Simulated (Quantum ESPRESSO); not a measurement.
**FeCo (c/a = 1.230) with spin–orbit coupling along several axes**

Aim: the energy of FeCo (c/a = 1.230) with its moments along several crystal axes.

Main program and level: Quantum ESPRESSO 7.5; PBE; plane waves with PseudoDojo 0.4.1 SR PBE standard potentials, then spin–orbit coupling on the fully relativistic files of the same set.

## (1) The structure

It takes space group P4/mmm (No. 123, tetragonal). Conventional cell: a = 2.667 Å, b = 2.667 Å, c = 3.280 Å, α = 90.00°, β = 90.00°, γ = 90.00°. Nearest to Fe lie 8 Co at 2.50 Å and 4 Fe at 2.67 Å. Nearest to Co lie 8 Fe at 2.50 Å and 4 Co at 2.67 Å. Farther neighbours are not listed.

The lattice constants were typed from memory of published values and not checked against a source; the cell is strained from them at fixed volume.

## (2) Collinear run on scalar-relativistic files

pw.in reads:

```
&CONTROL
  calculation = 'scf'
  prefix = 'pwscf'
  outdir = './tmp'
  pseudo_dir = './pseudo'
  disk_io = 'low'
/
&SYSTEM
  ibrav = 0
  celldm(1) = 8
  nat = 2
  ntyp = 2
  ecutwfc = 82
  nbnd = 26
  occupations = 'smearing'
  smearing = 'fd'
  degauss = 0.00367493
  nspin = 2
  starting_magnetization(1) = 0.175
  starting_magnetization(2) = 0.1176
/
&ELECTRONS
  conv_thr = 4d-11
  electron_maxstep = 150
  mixing_beta = 0.3
/
ATOMIC_SPECIES
Fe     55.8450 Fe.upf
Co     58.9332 Co.upf
CELL_PARAMETERS alat
   0.6298698113459    0.0000000000000    0.0000000000000
   0.0000000000000    0.6298698113459    0.0000000000000
   0.0000000000000    0.0000000000000    0.7747397592962
ATOMIC_POSITIONS crystal
Fe      0.0000000000    0.0000000000    0.0000000000
Co      0.5000000000    0.5000000000    0.5000000000
K_POINTS automatic
10 10 10 0 0 0
```

Started as:

```
> OMP_NUM_THREADS=1 mpirun -n 4 pw.x -nk 4 -in pw.in > pw.out
```

The log of the run:

```text
Program PWSCF v.7.5 starts

     Message from routine setup:
     using ibrav=0 with symmetry is DISCOURAGED, use correct ibrav instead

     K-points division:     npool     =       4
     Subspace diagonalization in iterative solution of the eigenvalue problem:

     G-vector sticks info
     --------------------
     sticks:   dense  smooth     PW     G-vecs:    dense   smooth      PW
     Sum         665     665    213                15795    15795    2695

     Using Slab Decomposition

     bravais-lattice index     =            0
     lattice parameter (alat)  =       8.0000  a.u.
     unit-cell volume          =     157.3720 (a.u.)^3
     number of atoms/cell      =            2
     number of atomic types    =            2
     number of electrons       =        33.00
     number of Kohn-Sham states=           26
     kinetic-energy cutoff     =      82.0000  Ry
     charge density cutoff     =     328.0000  Ry
     scf convergence threshold =      4.0E-11
     mixing beta               =       0.3000
     number of iterations used =            8  plain     mixing
     Exchange-correlation= PBE
                           (   1   4   3   4   0   0   0)

     celldm(1)=   8.000000  celldm(2)=   0.000000  celldm(3)=   0.000000
     celldm(4)=   0.000000  celldm(5)=   0.000000  celldm(6)=   0.000000

     crystal axes: (cart. coord. in units of alat)
               a(1) = (   0.629870   0.000000   0.000000 )
               a(2) = (   0.000000   0.629870   0.000000 )
               a(3) = (   0.000000   0.000000   0.774740 )

     reciprocal axes: (cart. coord. in units 2 pi/alat)
               b(1) = (  1.587630  0.000000  0.000000 )
               b(2) = (  0.000000  1.587630  0.000000 )
               b(3) = (  0.000000  0.000000  1.290756 )

     PseudoPot. # 1 for Fe read from file:
     Fe.upf
     Pseudo is Norm-conserving + core correction, Zval = 16.0
     Generated using ONCVPSP code by D. R. Hamann
     Using radial grid of 1426 points,  6 beta functions with:
                l(1) =   0
                l(2) =   0
                l(3) =   1
                l(4) =   1
                l(5) =   2
                l(6) =   2

     PseudoPot. # 2 for Co read from file:
     Co.upf
     Pseudo is Norm-conserving + core correction, Zval = 17.0
     Generated using ONCVPSP code by D. R. Hamann
     Using radial grid of 1388 points,  6 beta functions with:
                l(1) =   0
                l(2) =   0
                l(3) =   1
                l(4) =   1
                l(5) =   2
                l(6) =   2

     atomic species   valence    mass     pseudopotential
     Fe               16.00    55.84500     Fe( 1.00)
     Co               17.00    58.93320     Co( 1.00)

     Starting magnetic structure
     atomic species   magnetization
     Fe              0.175
     Co              0.118

     16 Sym. Ops., with inversion, found

   Cartesian axes

     site n.     atom                  positions (alat units)
         1        Fe     tau(   1) = (   0.0000000   0.0000000   0.0000000  )
         2        Co     tau(   2) = (   0.3149349   0.3149349   0.3873699  )

     number of k points=   126  Fermi-Dirac smearing, width (Ry)=  0.0037

     Number of k-points >= 100: set verbosity='high' to print them.

     Dense  grid:    15795 G-vectors     FFT dimensions: (  30,  30,  36)

     Generating pointlists ...
     new r_m :   0.2435 (alat units)  1.9479 (a.u.) for type    1
     new r_m :   0.2435 (alat units)  1.9479 (a.u.) for type    2

     Initial potential from superposition of free atoms

     starting charge      32.9993, renormalised to      33.0000
     Starting wfcs are   20 randomized atomic wfcs +    6 random wfcs

     Self-consistent Calculation

     iteration #  1     ecut=    82.00 Ry     beta= 0.30
     Davidson diagonalization with overlap
     ethr =  1.00E-02,  avg # of iterations =  3.6

     Threshold (ethr) on eigenvalues was too large:
     Diagonalizing with lowered threshold

     Davidson diagonalization with overlap
     ethr =  4.64E-04,  avg # of iterations =  1.2

     total energy              =    -556.68739361 Ry
     estimated scf accuracy    <       0.15305887 Ry

     total magnetization       =     4.32 Bohr mag/cell
     absolute magnetization    =     4.36 Bohr mag/cell

     iteration #  2     ecut=    82.00 Ry     beta= 0.30
     Davidson diagonalization with overlap
     ethr =  4.64E-04,  avg # of iterations =  1.6

     total energy              =    -556.60650788 Ry
     estimated scf accuracy    <       2.60258671 Ry

     total magnetization       =     4.23 Bohr mag/cell
     absolute magnetization    =     4.30 Bohr mag/cell

     iteration #  3     ecut=    82.00 Ry     beta= 0.30
     Davidson diagonalization with overlap
     ethr =  4.64E-04,  avg # of iterations =  1.2

     total energy              =    -556.74423535 Ry
     estimated scf accuracy    <       0.02678117 Ry

     total magnetization       =     4.33 Bohr mag/cell
     absolute magnetization    =     4.43 Bohr mag/cell

     [... further iterations left out ...]

     iteration # 11     ecut=    82.00 Ry     beta= 0.30
     Davidson diagonalization with overlap
     ethr =  2.44E-10,  avg # of iterations =  2.0

     total energy              =    -556.75171504 Ry
     estimated scf accuracy    <       0.00000002 Ry

     total magnetization       =     4.36 Bohr mag/cell
     absolute magnetization    =     4.68 Bohr mag/cell

     iteration # 12     ecut=    82.00 Ry     beta= 0.30
     Davidson diagonalization with overlap
     ethr =  6.05E-11,  avg # of iterations =  1.7

     total energy              =    -556.75171504 Ry
     estimated scf accuracy    <          2.2E-09 Ry

     total magnetization       =     4.36 Bohr mag/cell
     absolute magnetization    =     4.68 Bohr mag/cell

     iteration # 13     ecut=    82.00 Ry     beta= 0.30
     Davidson diagonalization with overlap
     ethr =  6.74E-12,  avg # of iterations =  1.2

     total energy              =    -556.75171504 Ry
     estimated scf accuracy    <          3.4E-10 Ry

     total magnetization       =     4.36 Bohr mag/cell
     absolute magnetization    =     4.68 Bohr mag/cell

     iteration # 14     ecut=    82.00 Ry     beta= 0.30
     Davidson diagonalization with overlap
     ethr =  1.04E-12,  avg # of iterations =  1.5

     Magnetic moment per site  (integrated on atomic sphere of radius R)
     atom   1 (R=0.243)  charge= 14.4124  magn=  2.7960
     atom   2 (R=0.243)  charge= 15.6107  magn=  1.6971

     End of self-consistent calculation

     Number of k-points >= 100: set verbosity='high' to print the bands.

     the Fermi energy is    18.1207 ev

!    total energy              =    -556.75171504 Ry
     estimated scf accuracy    <          2.9E-11 Ry
     smearing contrib. (-TS)   =      -0.00117776 Ry
     internal energy E=F+TS    =    -556.75053728 Ry

     The total energy is F=E-TS. E is the sum of the following terms:
     one-electron contribution =    -238.31348929 Ry
     hartree contribution      =     140.35727180 Ry
     xc contribution           =     -91.64413076 Ry
     ewald contribution        =    -367.15018903 Ry

     total magnetization       =     4.36 Bohr mag/cell
     absolute magnetization    =     4.68 Bohr mag/cell

     convergence has been achieved in  14 iterations

=------------------------------------------------------------------------------=
   JOB DONE.
=------------------------------------------------------------------------------=
```

Elapsed: 54 s, on 4 MPI ranks of Arm Neoverse V1, shared host; peak memory 0.42 GiB; 3.6 min of CPU time.

Spin moment in the atom's sphere by atom:

```
atom  spin moment in the atom's sphere (μB)
 Fe1                                   2.80
 Co2                                   1.70
```

This step gave:

| Item | Value |
| --- | --- |
| smearing term TS | 0.01602 eV |
| magnetization | 4.358 μB |
| absolute magnetization | 4.684 μB |
| final state | ferromagnetic |

## (3) One pass along [001] on 10×10×10

Each pass runs in a folder of its own that holds a copy of a collinear save from that input. The collinear spin density is turned to the axis, and its potential is diagonalised once with spin–orbit coupling on fully relativistic PseudoDojo files; the sums over occupied states, with the smearing term, are then compared.

pass.in reads:

```
&CONTROL
  calculation = 'nscf'
  prefix = 'pwscf'
  outdir = './tmp'
  pseudo_dir = './pseudo_fr'
  disk_io = 'nowf'
/
&SYSTEM
  ibrav = 0
  celldm(1) = 8
  nat = 2
  ntyp = 2
  ecutwfc = 82
  nbnd = 48
  occupations = 'smearing'
  smearing = 'fd'
  degauss = 0.00367493
  noncolin = .true.
  lspinorb = .true.
  lforcet = .true.
  starting_magnetization(1) = 0.175
  angle1(1) = 0
  angle2(1) = 0
  starting_magnetization(2) = 0.1176
  angle1(2) = 0
  angle2(2) = 0
/
&ELECTRONS
  conv_thr = 4d-11
  electron_maxstep = 150
  mixing_beta = 0.3
  startingpot = 'file'
  startingwfc = 'random'
  diago_thr_init = 1d-09
  diago_full_acc = .true.
/
ATOMIC_SPECIES
Fe     55.8450 Fe.upf
Co     58.9332 Co.upf
CELL_PARAMETERS alat
   0.6298698113459    0.0000000000000    0.0000000000000
   0.0000000000000    0.6298698113459    0.0000000000000
   0.0000000000000    0.0000000000000    0.7747397592962
ATOMIC_POSITIONS crystal
Fe      0.0000000000    0.0000000000    0.0000000000
Co      0.5000000000    0.5000000000    0.5000000000
K_POINTS automatic
10 10 10 0 0 0
```

Started as:

```
> OMP_NUM_THREADS=1 mpirun -n 4 pw.x -nk 4 -in pass.in > pass.out
```

The log of the run:

```text
[banner, memory and clock lines left out]
Program PWSCF v.7.5 starts

     Fixed quantization axis for GGA:     0.000000    0.000000    1.000000
     Message from routine setup:
     using ibrav=0 with symmetry is DISCOURAGED, use correct ibrav instead

     bravais-lattice index     =            0
     lattice parameter (alat)  =       8.0000  a.u.
     unit-cell volume          =     157.3720 (a.u.)^3
     number of atoms/cell      =            2
     number of atomic types    =            2
     number of electrons       =        33.00
     number of Kohn-Sham states=           48
     kinetic-energy cutoff     =      82.0000  Ry
     charge density cutoff     =     328.0000  Ry
     Exchange-correlation= PBE
                           (   1   4   3   4   0   0   0)
     Noncollinear calculation with spin-orbit

     [... lines left out ...]
     PseudoPot. # 1 for Fe read from file:
     Fe.upf
     Pseudo is Norm-conserving + core correction, Zval = 16.0

     PseudoPot. # 2 for Co read from file:
     Co.upf
     Pseudo is Norm-conserving + core correction, Zval = 17.0

     atomic species   valence    mass     pseudopotential
     Fe               16.00    55.84500     Fe( 1.00)
     Co               17.00    58.93320     Co( 1.00)

     16 Sym. Ops., with inversion, found

   Cartesian axes

     site n.     atom                  positions (alat units)
         1        Fe     tau(   1) = (   0.0000000   0.0000000   0.0000000  )
         2        Co     tau(   2) = (   0.3149349   0.3149349   0.3873699  )

     number of k points=   126  Fermi-Dirac smearing, width (Ry)=  0.0037

     Number of k-points >= 100: set verbosity='high' to print them.

     Dense  grid:    15795 G-vectors     FFT dimensions: (  30,  30,  36)

     Generating pointlists ...
     new r_m :   0.2435 (alat units)  1.9479 (a.u.) for type    1
     new r_m :   0.2435 (alat units)  1.9479 (a.u.) for type    2
     Message from routine read_rhog:
     some spin components not found

 -----------
Spin angles Theta, Phi (degree) =   0.0000  0.0000
 -----------

     The potential is recalculated from file :
     [... lines left out ...]
     Starting wfcs are random

     Band Structure Calculation
     Davidson diagonalization with overlap

     ethr =  1.00E-09,  avg # of iterations = 28.7

     End of band structure calculation

     Number of k-points >= 100: set verbosity='high' to print the bands.

     the Fermi energy is    18.1403 ev
     (compare with:    18.1207 eV, computed in scf)
```

The job ended after 74 s (4 MPI ranks; peak memory 0.27 GiB).

## (4) One pass along [100] on 10×10×10

Changes to pass.in since step 3:

```diff
@@ -21,6 +21,6 @@
   starting_magnetization(1) = 0.175
-  angle1(1) = 0
+  angle1(1) = 90
   angle2(1) = 0
   starting_magnetization(2) = 0.1176
-  angle1(2) = 0
+  angle1(2) = 90
   angle2(2) = 0
```

The log of the run:

```text
     [... lines left out ...]
Program PWSCF v.7.5 starts
     [... lines left out ...]
     number of atoms/cell      =            2
     [... lines left out ...]
     number of electrons       =        33.00
     number of Kohn-Sham states=           48
     kinetic-energy cutoff     =      82.0000  Ry
     charge density cutoff     =     328.0000  Ry
     [... lines left out ...]
     Noncollinear calculation with spin-orbit
     [... lines left out ...]
      8 Sym. Ops., with inversion, found
     [... lines left out ...]
     number of k points=   216  Fermi-Dirac smearing, width (Ry)=  0.0037
     [... lines left out ...]
Spin angles Theta, Phi (degree) =  90.0000  0.0000
     [... lines left out ...]
     the Fermi energy is    18.1407 ev
     (compare with:    18.1207 eV, computed in scf)
```

The job ended after 2 min (4 MPI ranks; peak memory 0.27 GiB).

## (5) One pass along [001] on 14×14×14

Changes to pass.in since step 4:

```diff
@@ -21,6 +21,6 @@
   starting_magnetization(1) = 0.175
-  angle1(1) = 90
+  angle1(1) = 0
   angle2(1) = 0
   starting_magnetization(2) = 0.1176
-  angle1(2) = 90
+  angle1(2) = 0
   angle2(2) = 0
@@ -47,2 +47,2 @@
 K_POINTS automatic
-10 10 10 0 0 0
+14 14 14 0 0 0
```

The log of the run:

```text
     [... lines left out ...]
Program PWSCF v.7.5 starts
     [... lines left out ...]
     number of atoms/cell      =            2
     [... lines left out ...]
     number of electrons       =        33.00
     number of Kohn-Sham states=           48
     kinetic-energy cutoff     =      82.0000  Ry
     charge density cutoff     =     328.0000  Ry
     [... lines left out ...]
     Noncollinear calculation with spin-orbit
     [... lines left out ...]
     16 Sym. Ops., with inversion, found
     [... lines left out ...]
     number of k points=   288  Fermi-Dirac smearing, width (Ry)=  0.0037
     [... lines left out ...]
Spin angles Theta, Phi (degree) =   0.0000  0.0000
     [... lines left out ...]
     the Fermi energy is    18.1237 ev
     (compare with:    18.1207 eV, computed in scf)
```

It took 2.7 min on 4 MPI ranks; peak memory 0.27 GiB; 11 min of CPU time.

## (6) One pass along [100] on 14×14×14

Changes to pass.in since step 5:

```diff
@@ -21,6 +21,6 @@
   starting_magnetization(1) = 0.175
-  angle1(1) = 0
+  angle1(1) = 90
   angle2(1) = 0
   starting_magnetization(2) = 0.1176
-  angle1(2) = 0
+  angle1(2) = 90
   angle2(2) = 0
```

The log of the run:

```text
     [... lines left out ...]
Program PWSCF v.7.5 starts
     [... lines left out ...]
     number of atoms/cell      =            2
     [... lines left out ...]
     number of electrons       =        33.00
     number of Kohn-Sham states=           48
     kinetic-energy cutoff     =      82.0000  Ry
     charge density cutoff     =     328.0000  Ry
     [... lines left out ...]
     Noncollinear calculation with spin-orbit
     [... lines left out ...]
      8 Sym. Ops., with inversion, found
     [... lines left out ...]
     number of k points=   512  Fermi-Dirac smearing, width (Ry)=  0.0037
     [... lines left out ...]
Spin angles Theta, Phi (degree) =  90.0000  0.0000
     [... lines left out ...]
     the Fermi energy is    18.1249 ev
     (compare with:    18.1207 eV, computed in scf)
```

Wall time 4.8 min (4 MPI ranks); peak memory 0.27 GiB.

## (7) The smearing term

The sum of energies times occupations is what pw.x prints as eband (for fewer than 100 k points). With Fermi–Dirac smearing the quantity to compare holds −TS as well, computed here from the energies and weights in the run's XML file (meV a cell, from the first axis, mesh 14×14×14):

```
 axis  plain sum      −TS  free energy
[001]     0.0000   0.0000       0.0000
[100]     0.8371  -0.2399       0.5972
```

## (8) Side by side

A pass yields neither state nor moment: for the force theorem these columns are the collinear run's. Anisotropy, by row:

```
          way      mesh   axis          state  energy less the first axis' (meV a primitive cell)  largest spin moment (μB)  CPU time (s)
force theorem  10x10x10  [001]  ferromagnetic                                                   0                     2.796         294.5
force theorem  10x10x10  [100]  ferromagnetic                                              0.6255                     2.796         483.2
force theorem  14x14x14  [001]  ferromagnetic                                                   0                     2.796         650.8
force theorem  14x14x14  [100]  ferromagnetic                                              0.5972                     2.796          1158
```

## (9) Summary of results

* state: ferromagnetic
* largest spin moment: 2.80 μB
* easy axis of those tried, on this mesh: [001]
* energy along [100] less [001] (force theorem): 0.597 meV a primitive cell, 4.1 MJ/m³

In words: On 14×14×14, leaving out the smearing term would shift a difference by 0.24 meV, against 0.60 meV for the largest. On this mesh the moments prefer [001] among the axes tried. By the force theorem the difference for the second axis goes 0.63 meV on 10×10×10 and 0.60 meV on 14×14×14, settled within a tenth between the last two meshes. Shape anisotropy is not included. The moments were started parallel in the primitive cell; if the crystal orders otherwise, its anisotropy is another. The cutoff lies under the 96 Ry that these files are usually run at.

[Logs and program files are shortened in this print: banners, set-up blocks, solver, clock and traceback lines can be left out without a mark of their own.]

[Logs are printed without paths, hosts, clocks, repeated set-up lines and the standing remarks that a program may print on its own settings, such as how far it seeks lower states.]

[Hosts, paths, dates, database ids (printed as entryN), source tags and the programs' standing remarks are cut or masked in the printed files.]

[Where a cell is said to come from a database of computed structures, the database is the Materials Project.]
